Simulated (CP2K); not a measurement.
**Near-edge X-ray absorption of 2-pyrrolidone by TDDFT**

Aim: the absorption lines of gas-phase 2-pyrrolidone (N K edge), atom by atom, and how they depend on functional, basis and the core-level correction.

Method: linear-response TDDFT with core-valence separation, all-electron GAPW, in CP2K 2026.2.

**1. The starting structure**

Bond lengths: O1–C2 1.218 Å, C2–C3 1.508 Å, C3–C4 1.526 Å, C4–C5 1.516 Å, C2–N6 1.380 Å, C5–N6 1.430 Å, C3–H7 1.094 Å, C3–H8 1.092 Å, C4–H9 1.097 Å, C4–H10 1.094 Å, C5–H11 1.095 Å, C5–H12 1.093 Å, N6–H13 1.013 Å. Angles: O1–C2–C3 126.6°, O1–C2–N6 125.3°, C3–C2–N6 108.1°, C2–C3–C4 102.8°, C2–C3–H7 108.9°, C2–C3–H8 111.1°, C4–C3–H7 111.5°, C4–C3–H8 111.8°, H7–C3–H8 110.5°, C3–C4–C5 103.7°, C3–C4–H9 109.4°, C3–C4–H10 113.0°, C5–C4–H9 109.8°, C5–C4–H10 113.0°.

**2. Relaxing the start structure**

The start structure is a rough guess, built from the bonding pattern.

File run.inp:

```
&GLOBAL
  PROJECT mol
  RUN_TYPE GEO_OPT
  PRINT_LEVEL LOW
  PREFERRED_DIAG_LIBRARY SCALAPACK
&END GLOBAL
&MOTION
  &GEO_OPT
    OPTIMIZER BFGS
    MAX_ITER 60
    MAX_FORCE 6.0E-4
    MAX_DR 6.0E-3
    RMS_DR 3.0E-3
  &END GEO_OPT
&END MOTION
&FORCE_EVAL
  &DFT
    BASIS_SET_FILE_NAME BASIS_MOLOPT_UZH
    POTENTIAL_FILE_NAME POTENTIAL_UZH
    CHARGE 0
    &MGRID
      CUTOFF 320
      REL_CUTOFF 40
    &END MGRID
    &SCF
      EPS_SCF 1.0E-6
      MAX_SCF 60
    &END SCF
    &XC
      &XC_FUNCTIONAL PBE
      &END XC_FUNCTIONAL
    &END XC
  &END DFT
  &SUBSYS
    &CELL
      ABC 12 12 12
      PERIODIC XYZ
    &END CELL
    &TOPOLOGY
      &CENTER_COORDINATES
      &END CENTER_COORDINATES
    &END TOPOLOGY
    &COORD
      O     2.387900    0.919800   -0.162800
      C     1.243500    0.512900   -0.074000
      C     0.791300   -0.923200   -0.160800
      C    -0.659000   -0.851200    0.309900
      C    -1.085900    0.557000   -0.053700
      N     0.125000    1.307200    0.073000
      H     0.858500   -1.253700   -1.201600
      H     1.395200   -1.565900    0.483900
      H    -0.695000   -0.981800    1.398900
      H    -1.293100   -1.619300   -0.141500
      H    -1.425200    0.624500   -1.092100
      H    -1.851400    0.959300    0.614200
      H     0.208300    2.314400    0.006600
    &END COORD
    &KIND O
      BASIS_SET TZV2P-MOLOPT-PBE-GTH-q6
      POTENTIAL GTH-PBE-q6
    &END KIND
    &KIND C
      BASIS_SET TZV2P-MOLOPT-PBE-GTH-q4
      POTENTIAL GTH-PBE-q4
    &END KIND
    &KIND N
      BASIS_SET TZV2P-MOLOPT-PBE-GTH-q5
      POTENTIAL GTH-PBE-q5
    &END KIND
    &KIND H
      BASIS_SET TZV2P-MOLOPT-PBE-GTH-q1
      POTENTIAL GTH-PBE-q1
    &END KIND
  &END SUBSYS
&END FORCE_EVAL
```

Run with:

```sh
$ OMP_NUM_THREADS=2 cp2k.psmp -i run.inp -o run.out
```

Numbers of over 12 decimals in the logs are rounded to 6 here.

What it wrote:

```text
 [... set-up and first SCF ...]
    16 DIIS/Diag.  0.14E-05    1.1     0.00000087       -52.9018769075  2.84E-14
  *** SCF run converged in    16 steps ***
  Electronic density on regular grids:        -34.0000000073       -0.0000000073
  Core density on regular grids:               33.9999999978       -0.0000000022
  Total charge density on r-space grids:       -0.0000000094
  Total charge density g-space grids:          -0.0000000094
  Overlap energy of the core charge distribution:               2.26764e-06
[...]
Total charge density on r-space grids:        0.0000000341
  Total charge density g-space grids:           0.0000000341
  Overlap energy of the core charge distribution:               1.93512e-06
  Self energy of the core charge distribution:               -129.560168
  Core Hamiltonian energy:                                     39.457048
  Hartree energy:                                              52.756727
  Exchange-correlation energy:                                -15.559408
  Total energy:                                               -52.905799
 ENERGY| Total FORCE_EVAL ( QS ) energy [hartree]            -52.905799
```

It took 4.3 min on 2 threads of Arm Neoverse V1, shared host; peak memory 1 GiB.

The optimisation converged. Bond lengths (Å): O1–C2 1.231, C2–C3 1.532, C2–N6 1.378, C3–C4 1.537, C4–C5 1.546, C5–N6 1.459, C–H 1.095 to 1.104, N–H 1.015.

**3. N K edge, PBEh(45%), aug-cc-pVDZ**

One atom of each bonding pattern is excited: N6 (bonded to 2 C and H).

File run.inp:

```
&GLOBAL
  PROJECT mol
  RUN_TYPE ENERGY
  PRINT_LEVEL LOW
  PREFERRED_DIAG_LIBRARY SCALAPACK
&END GLOBAL
&FORCE_EVAL
  &DFT
    BASIS_SET_FILE_NAME EMSL_BASIS_SETS
    POTENTIAL_FILE_NAME POTENTIAL
    AUTO_BASIS RI_XAS MEDIUM
    CHARGE 0
    &MGRID
      CUTOFF 300
      REL_CUTOFF 50
      NGRIDS 5
    &END MGRID
    &QS
      METHOD GAPW
    &END QS
    &POISSON
      PERIODIC NONE
      PSOLVER WAVELET
    &END POISSON
    &SCF
      SCF_GUESS ATOMIC
      EPS_SCF 1.0E-07
      MAX_SCF 60
    &END SCF
    &XC
      &XC_FUNCTIONAL
        &HYB_GGA_XC_PBEH
          _BETA 0.45
        &END HYB_GGA_XC_PBEH
      &END XC_FUNCTIONAL
      &HF
        FRACTION 0.45
        &MEMORY
          MAX_MEMORY 6000
        &END MEMORY
      &END HF
    &END XC
    &XAS_TDP
      &DONOR_STATES
        DEFINE_EXCITED BY_INDEX
        ATOM_LIST 6
        STATE_TYPES 1s
        N_SEARCH 6
        LOCALIZE
      &END DONOR_STATES
      TAMM_DANCOFF T
      N_EXCITED 30
      GRID N 150 200
      &KERNEL
        RI_REGION 3
        &XC_FUNCTIONAL
          &HYB_GGA_XC_PBEH
            _BETA 0.45
          &END HYB_GGA_XC_PBEH
        &END XC_FUNCTIONAL
        &EXACT_EXCHANGE
          FRACTION 0.45
        &END EXACT_EXCHANGE
      &END KERNEL
    &END XAS_TDP
    &LOCALIZE
    &END LOCALIZE
  &END DFT
  &SUBSYS
    &CELL
      ABC 13 13 13
      PERIODIC NONE
    &END CELL
    &TOPOLOGY
      &CENTER_COORDINATES
      &END CENTER_COORDINATES
    &END TOPOLOGY
    &COORD
      O     2.435278    0.945063   -0.141295
      C     1.278149    0.530984   -0.079074
      C     0.804823   -0.924744   -0.131964
      C    -0.671006   -0.870311    0.293078
      C    -1.112337    0.572825   -0.044086
      N     0.145464    1.307612    0.035139
      H     0.931316   -1.276314   -1.167352
      H     1.436929   -1.553477    0.504460
      H    -0.755778   -1.032315    1.375838
      H    -1.300930   -1.615700   -0.206037
      H    -1.555050    0.636602   -1.052962
      H    -1.848181    0.963208    0.671779
      H     0.211322    2.316566   -0.057522
    &END COORD
    &KIND O
      BASIS_SET aug-cc-pVDZ
      POTENTIAL ALL
    &END KIND
    &KIND C
      BASIS_SET aug-cc-pVDZ
      POTENTIAL ALL
    &END KIND
    &KIND N
      BASIS_SET aug-cc-pVDZ
      POTENTIAL ALL
    &END KIND
    &KIND H
      BASIS_SET aug-cc-pVDZ
      POTENTIAL ALL
    &END KIND
  &END SUBSYS
&END FORCE_EVAL
```

What it wrote:

```text
[banner, memory and clock lines left out]
 [... set-up lines ...]
 [... banner ...]
 TOTAL NUMBERS AND MAXIMUM NUMBERS
  Total number of            - Atomic kinds:                                   4
                             - Atoms:                                         13
                             - Shell sets:                                    83
                             - Shells:                                        89
                             - Primitive Cartesian functions:                151
                             - Cartesian basis functions:                    213
                             - Spherical basis functions:                    201
  Maximum angular momentum of the orbital basis functions:                     2
 SCF PARAMETERS         Density guess:                                    ATOMIC
                        max_scf:                                              60
                        max_scf_history:                                       0
                        max_diis:                                              4
                        eps_scf:                                        1.00E-07
                        eps_scf_history:                                0.00E+00
                        eps_diis:                                       1.00E-01
                        eps_eigval:                                     1.00E-05
                        level_shift [a.u.]:                             0.000000
                        Mixing method:                           DIRECT_P_MIXING
                        No outer SCF
 Extrapolation method: initial_guess
 Number of electrons:                                                         46
 Number of occupied orbitals:                                                 23
 Number of molecular orbitals:                                                23
 Number of orbital functions:                                                201
 Number of independent orbital functions:                                    201
 SCF WAVEFUNCTION OPTIMIZATION
  Step     Update method      Time    Convergence         Total energy    Change
     1 P_Mix/Diag. 0.40E+00   20.5     0.66639549      -288.1463316832 -2.88E+02
     2 P_Mix/Diag. 0.40E+00    3.5     0.26583136      -287.1985105812  9.48E-01
     3 P_Mix/Diag. 0.40E+00    3.5     0.16050786      -286.7774070733  4.21E-01
     4 P_Mix/Diag. 0.40E+00    3.5     0.10365457      -286.5812886282  1.96E-01
     5 P_Mix/Diag. 0.40E+00    3.5     0.06986541      -286.4846036277  9.67E-02
     6 DIIS/Diag.  0.48E-02    3.5     0.05649432      -286.4343695503  5.02E-02
     7 DIIS/Diag.  0.14E-02    3.6     0.00040824      -286.3705758785  6.38E-02
     8 DIIS/Diag.  0.15E-02    3.6     0.00286194      -286.3705736008  2.28E-06
     9 DIIS/Diag.  0.30E-03    3.6     0.00031045      -286.3705829821 -9.38E-06
    10 DIIS/Diag.  0.12E-03    3.5     0.00016774      -286.3705833203 -3.38E-07
    11 DIIS/Diag.  0.26E-04    3.6     0.00002118      -286.3705833499 -2.95E-08
    12 DIIS/Diag.  0.23E-04    3.6     0.00001189      -286.3705833505 -6.28E-10
    13 DIIS/Diag.  0.12E-04    3.6     0.00000407      -286.3705833506 -1.45E-10
    14 DIIS/Diag.  0.10E-05    3.6     0.00000132      -286.3705833507 -6.95E-11
    15 DIIS/Diag.  0.56E-06    3.6     0.00000022      -286.3705833507 -2.33E-12
    16 DIIS/Diag.  0.26E-06    3.6     0.00000013      -286.3705833507 -3.98E-13
    17 DIIS/Diag.  0.10E-06    3.6     0.00000006      -286.3705833507  3.98E-13
  *** SCF run converged in    17 steps ***
  Electronic density on regular grids:        -34.7901362706       11.2098637294
  Core density on regular grids:               46.0000000000       -0.0000000000
  Hard and soft densities (Lebedev):         -232.6364801307     -221.4266160065
  Total Rho_soft + Rho1_hard - Rho1_soft      -46.0000003948
  Total charge density (r-space):              -0.0000003948
  Total Rho_soft + Rho0_soft (g-space):        -0.0000004722
  Overlap energy of the core charge distribution:               5.81913e-06
  Self energy of the core charge distribution:               -247.034001
  Core Hamiltonian energy:                                    -39.708106
  Hartree energy:                                              89.006484
  Exchange-correlation energy:                                 -9.490361
  Hartree-Fock Exchange energy:                               -17.132982
  GAPW| Exc from hard and soft atomic rho1:                   -12.919057
  GAPW| local Eh = 1 center integrals:                        -49.092566
  Total energy:                                              -286.370583
  !===========================================================================!
  !                              XAS TDP                                      !
  !    Starting TDDFPT driven X-rays absorption spectroscopy calculations     !
  !===========================================================================!
  # Create and initialize the XAS_TDP environment
 LOCALIZE| The spread relative to a set of orbitals is computed
 LOCALIZE| Orbitals to be localized: Those with index between          1 and        6
 LOCALIZE| Spread defined by the Berry phase operator
 LOCALIZE| Optimal unitary transformation generated by Jacobi algorithm
  XAS_TDP| Reference calculation: Restricted Closed-Shell Kohn-Sham
  XAS_TDP| Tamm-Dancoff Approximation (TDA): On
  XAS_TDP| Transition Dipole Representation: VELOCITY
  XAS_TDP| EPS_PGF_XAS: 1.0E-05 (= EPS_PGF_ORB)
  XAS_TDP| EPS_FILTER: 1.0E-10
  XAS_TDP| Radial Grid(s) Info: Kind,  na,  nr
                                   N, 150, 200
  XAS_TDP| RI Region's Radius:  3.00 Ang
  XAS_TDP| XC Kernel Functional(s) used for the kernel:
 [... set-up lines ...]
  XAS_TDP| Exact Exchange Kernel: Yes
  EXACT_EXCHANGE| Scale: 0.450
  EXACT_EXCHANGE| Potential : Coulomb
  EXACT_EXCHANGE| EPS_SCREENING: 1.0E-08
  XAS_TDP| Overlap matrix occupation:  1.00
  # Localizing core orbitals for better identification
    Spread Functional     sum_in -w_i ln(|z_in|^2)    sum_in w_i(1-|z_in|^2)
                          sum_in w_i(1-|z_in|^2)/n
    Initial Spread (Berry) :                 0.5337968648        0.5332517811
                                             0.0888752968
    Localization by iterative Jacobi rotation
    Localization  for spin   1 converged in      2 iterations
    Spread Functional     sum_in -w_i ln(|z_in|^2)    sum_in w_i(1-|z_in|^2)
                          sum_in w_i(1-|z_in|^2)/n
    Total Spread (Berry) :                   0.5180082851        0.5175003332
                                             0.0862500555
  # Diagonalize localized MOs wrt the KS matrix in the subspace of each excited
    atom for better donor state identification.
  # Assign the relevant subset of the    6  lowest energy MOs to excited atoms
                    Associated    Associated        Distance to   MO spread (Ang^2)
  Spin  MO index    atom index     atom kind    MO center (Ang)   -w_i ln(|z_ij|^2)
     1         2             6             N          3.126E-05           1.986E-02
  # Integrating the xc kernel on the atomic grids ...
      Excited atom, natoms in RI_REGION:
                 6                   11
  # Computing the RI 3-center Coulomb integrals ...
  # Computing the RI 3-center Exchange integrals for batch    1(/   1) of 1 atoms of kind: N
  # Start of calculations for donor state of type 1s for atom   6 of kind N
    The following localized MO(s) have been associated with the donor state(s)
    based on the overlap with the components of a minimal STO basis:
                                             Spin   MO index     overlap(sum)
                                                1          2          0.99327
    The next best overlap for spin 1 is 0.00000 for MO with index    1
    Mulliken population analysis retricted to the associated MO(s) yields:
                                                  Spin  MO index     charge
                                                     1         2      0.993
    Calculations done:
    First singlet XAS excitation energy (eV):                398.147543
  !===========================================================================!
  !     End of TDDFPT driven X-rays absorption spectroscopy calculations      !
  !===========================================================================!
 ENERGY| Total FORCE_EVAL ( QS ) energy [hartree]           -286.370583
```

The job ended after 85 s (2 threads; peak memory 2.1 GiB).

201 basis functions. The leading line of an atom is its first one with 35 % of the strongest within 2.5 eV of its lowest line over the strength cut. The first lines with a strength over 0.0015, states within 0.01 eV together:

```tsv
atom	energy (eV)	states	strength, one atom
N6 (bonded to 2 C and H)	398.15	1	0.0202
	398.74	1	0.0124
	399.78	1	0.0040
	400.19	1	0.0048
	400.69	1	0.0046
	401.10	1	0.0027
	401.18	1	0.0099
```

On this uncorrected scale the thresholds (GW2X ionisation energy less its shift, from the run below) lie at N6 401.2 eV; lines above them are discretised continuum.

Broadened with Gaussians of full width 0.5 eV, alike atoms added (oscillator strength per eV; rows of zeros left out):

```tsv
E (eV)	sum
397.75	0.007
398.00	0.030
398.25	0.035
398.50	0.022
398.75	0.024
399.00	0.011
399.25	0.002
399.50	0.003
399.75	0.009
400.00	0.012
400.25	0.011
400.50	0.010
400.75	0.014
401.00	0.030
401.25	0.042
401.50	0.029
401.75	0.020
402.00	0.015
402.25	0.013
402.50	0.011
402.75	0.012
403.00	0.015
403.25	0.018
403.50	0.016
403.75	0.012
404.00	0.006
404.25	0.003
404.50	0.002
404.75	0.008
405.00	0.013
405.25	0.011
```

**4. GW2X correction, N K edge**

Changed: GW2X switched on. The orbitals of the earlier run with this functional and basis are copied in, so most of the SCF is skipped.

run.inp, as its differences from that of step 3:

```diff
@@ -25,3 +25,3 @@
     &SCF
-      SCF_GUESS ATOMIC
+      SCF_GUESS RESTART
       EPS_SCF 1.0E-07
@@ -64,2 +64,4 @@
       &END KERNEL
+      &GW2X
+      &END GW2X
     &END XAS_TDP
```

What it wrote:

```text
 [... SCF ...]
 Total energy:                                              -286.370583
 [...]
  # Start of calculations for donor state of type 1s for atom   6 of kind N
    The following localized MO(s) have been associated with the donor state(s)
    based on the overlap with the components of a minimal STO basis:
                                             Spin   MO index     overlap(sum)
                                                1          2          0.99327
    The next best overlap for spin 1 is 0.00000 for MO with index    1
    Mulliken population analysis retricted to the associated MO(s) yields:
                                                  Spin  MO index     charge
                                                     1         2      0.993
    - GW2X correction for donor MO with spin  1 and MO index    2:
                             iteration                convergence (eV)
                                     1                       14.627428
                                     2                        3.214730
                                     3                        0.059036
                                     4                        0.000017
      Final GW2X shift for this donor MO (eV):   4.865709
    Calculations done:
    First singlet XAS excitation energy (eV):                403.013255
    Ionization potentials for XPS (GW2X):                    406.058278
  !===========================================================================!
  !     End of TDDFPT driven X-rays absorption spectroscopy calculations      !
  !===========================================================================!
 ENERGY| Total FORCE_EVAL ( QS ) energy [hartree]           -284.901477
```

Elapsed: 30 s, on 2 threads; peak memory 2.2 GiB.

The closing ENERGY line (-284.901 Ha) differs from the SCF total energy (-286.371 Ha); it is printed after the GW2X step and isn't used here.

Against PBEh(45%) in aug-cc-pVDZ, the leading line moves by +4.86 eV, to 403.01 eV.

```tsv
atom	GW2X shift (eV)	core ionisation energy (eV)	leading line (eV)	term value (eV)
N6	4.87	406.06	403.01	3.05
```

**5. Another functional, N K edge**

Changed: functional from PBEh(45%) to PBEh(60%).

run.inp, as its differences from that of step 3:

```diff
@@ -32,3 +32,3 @@
         &HYB_GGA_XC_PBEH
-          _BETA 0.45
+          _BETA 0.60
         &END HYB_GGA_XC_PBEH
@@ -36,3 +36,3 @@
       &HF
-        FRACTION 0.45
+        FRACTION 0.6
         &MEMORY
@@ -57,3 +57,3 @@
           &HYB_GGA_XC_PBEH
-            _BETA 0.45
+            _BETA 0.60
           &END HYB_GGA_XC_PBEH
@@ -61,3 +61,3 @@
         &EXACT_EXCHANGE
-          FRACTION 0.45
+          FRACTION 0.6
         &END EXACT_EXCHANGE
```

What it wrote:

```text
 [... SCF ...]
 Total energy:                                              -286.391641
 [...]
  # Start of calculations for donor state of type 1s for atom   6 of kind N
    The following localized MO(s) have been associated with the donor state(s)
    based on the overlap with the components of a minimal STO basis:
                                             Spin   MO index     overlap(sum)
                                                1          2          0.99422
    The next best overlap for spin 1 is 0.00000 for MO with index    1
    Mulliken population analysis retricted to the associated MO(s) yields:
                                                  Spin  MO index     charge
                                                     1         2      0.994
    Calculations done:
    First singlet XAS excitation energy (eV):                403.616239
  !===========================================================================!
  !     End of TDDFPT driven X-rays absorption spectroscopy calculations      !
  !===========================================================================!
 ENERGY| Total FORCE_EVAL ( QS ) energy [hartree]           -286.391641
```

Run time: 93 s. Hardware: 2 threads; peak memory 2.1 GiB.

Against PBEh(45%) in aug-cc-pVDZ, the leading line moves by +5.47 eV, to 403.62 eV; the strength of N6's goes from 0.0202 to 0.0249.

(Continued in part 2 of 2.)

[Banner, clock and machine lines of the logs are left out without a mark of their own.]

[Logs are printed without paths, hosts, clocks, repeated set-up lines and the standing remarks that a program may print on its own settings, such as how far it seeks lower states.]

[Hosts, paths, dates, database ids (printed as entryN), source tags and the programs' standing remarks are cut or masked in the printed files.]
